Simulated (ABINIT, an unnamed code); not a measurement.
## Sb: vibrational entropy S against temperature, fitted and tested on a withheld row

System: Sb, 2 Sb in the cell. Cell as run: a = 4.003, b = 4.003, c = 14.600 Å, angles 90.0, 90.0, 120.0°, 2 atoms. From the study “Sb (P-3m1): phonons by linear response”.

Method: DFT LDA, scalar-relativistic, plane waves, HGH norm-conserving pseudopotentials (ABINIT 10.8.3). Settings shared by all rows: cutoff 20 Ha, 9×9×1 k-mesh, nonlocal form spherical harmonics, fixed occupations, 3×3×1 q-mesh, DOS mesh 13×13×1. These are harmonic frequencies at zero temperature: anharmonic shifts and linewidths and thermal expansion are left out. Spin-orbit coupling is left out, which can matter for the heavy elements here. The HGH files keep few electrons and have no core correction, which is cheap but rough for Sb. A run in a second program is left out, since it treats the direction across the vacuum otherwise.

Harmonic thermodynamic functions per atom, summed over the density of states scaled to three modes an atom; melting is ignored.

The table, with one value held back:

```tsv
temperature (K)	vibrational entropy S (J/mol-atom/K)
0	0.00
50	13.24
100	24.76
200	39.93
300	49.60
400	?
500	62.11
600	66.61
700	70.44
800	73.75
900	76.68
1000	79.30
```

Fit the rows given and predict the vibrational entropy S at temperature = 400 K.

**Law.** At high temperature the harmonic entropy is S = 3R [ln(T/θ₀) + 1] + b/T², with kθ₀ the geometric mean of ħω, so S − 3R ln T is a straight line in 1/T² (3R = 24.943 J/(mol K), T in K). Only rows from 300 K up are used. In symbols, S − 3R ln T = c0 + c1 (10⁴/T²), with vibrational entropy S in J/mol-atom/K.

**Fit.** Least squares on 7 rows: the means are 0.0338953 for 10⁴/T² and -92.9253 for S − 3R ln T; the sums about the means are Sxx = 0.00758787 and Sxy = 0.0249044. So c1 = Sxy/Sxx = 3.2821 and c0 = -92.9253 − c1 × 0.0338953 = -93.0366.

```tsv
temperature (K)	10⁴/T²	S − 3R ln T	computed	fit	computed − fit
300	0.11111	-92.6717	49.60	49.600	0.000
500	0.04	-92.9035	62.11	62.108	0.002
600	0.027778	-92.9512	66.61	66.616	-0.006
700	0.020408	-92.9662	70.44	70.437	0.003
800	0.015625	-92.9869	73.75	73.752	-0.002
900	0.012346	-92.9949	76.68	76.679	0.001
1000	0.01	-93.0029	79.30	79.299	0.001
```

The intercept is 3R (1 − ln θ₀), so θ₀ = exp(1 − c0/3R) = 113 K, or 78.7 cm⁻¹.

**Prediction.** At temperature = 400 K, 10⁴/T² = 0.0625, the fit gives S − 3R ln T = -92.8315, so the law predicts 56.616 J/mol-atom/K. The computed value is 56.62 J/mol-atom/K, within one unit of its last digit of the prediction. The row lies between fitted rows, so this is an interpolation.

Measured cost of this study's runs, whether or not they are used above (ABINIT, LDA, Sb, 2 atoms, k-mesh 9×9×1, cutoff 20 Ha), on shared hosts:

| run | q-mesh | hardware | wall time |
| --- | --- | --- | --- |
| single point | – | 4 MPI ranks of Arm Neoverse V2 | 4.1 s |
| phonons by linear response | 3×3×1 | 4 MPI ranks of Arm Neoverse V2 | 1.7 min |
| phonon density of states | 3×3×1 | 1 thread of Arm Neoverse V2 | 0.51 s |

Each time is that of one step. Some steps read the files of earlier runs, which need not all be listed here.

[Host names and launcher messages were left out of these logs when they were recorded.]

[Logs are printed without paths, hosts, clocks, repeated set-up lines and the standing remarks that a program may print on its own settings, such as how far it seeks lower states.]

[Hosts, paths, dates, database ids (printed as entryN), source tags and the programs' standing remarks are cut or masked in the printed files.]
